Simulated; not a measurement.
Computed results, one entry a study.

## LaSb (model cell, started as NiAs type): phonons and vibrational spectra

It takes space group P6_3/mmc (No. 194, hexagonal). The conventional cell has a = 4.581 Å, b = 4.581 Å, c = 8.030 Å, α = 90.00°, β = 90.00°, γ = 120.00°. Nearest to La lie 6 Sb at 3.32 Å. Sb has 6 La at 3.32 Å nearest. Farther neighbours are not listed.

* method: DFT r2SCAN, scalar-relativistic, plane waves, PAW
* program: unnamed code
* settings of one run: cutoff 500 eV, 12×12×6 k-mesh, Methfessel-Paxton occupations, smearing width 0.2 eV
* cost: 4 runs, 12 min in all on 4 threads of Arm Neoverse V2, shared host (the runs of this entry)
* notes: The structure was built from a prototype and need not be the compound’s stable phase. With no gap, or one that is small against the smearing, the frequencies hang on the k mesh and the smearing, most of all near Kohn anomalies. A semilocal functional can close a gap that the real compound would have, so the metallic treatment may be an artefact of the level. Spin-orbit coupling is left out, which can matter for the heavy elements here. The starting cell was built on a prototype and not taken from a measurement, so the phase need not exist. These are harmonic frequencies at zero temperature: anharmonic shifts, linewidths and thermal expansion are left out.
* space group after relaxation (within 0.01 Å): P6_3/mmc
* volume per atom: 36.5 Å³
* electronic character: no gap on this mesh
* highest optical mode at the zone centre (no LO-TO term): 150 cm⁻¹
* lowest optical zone-centre mode: 62.2 cm⁻¹
* imaginary modes at Γ (the only wavevector solved): none

The structure is stable against zone-centre distortions, since no mode there is imaginary; other wavevectors were not solved, so zone-boundary instabilities are untested. The optical modes at Γ span 62 to 150 cm⁻¹.

[Hosts, paths, dates, database ids (printed as entryN), source tags and the programs' standing remarks are cut or masked in the printed files.]
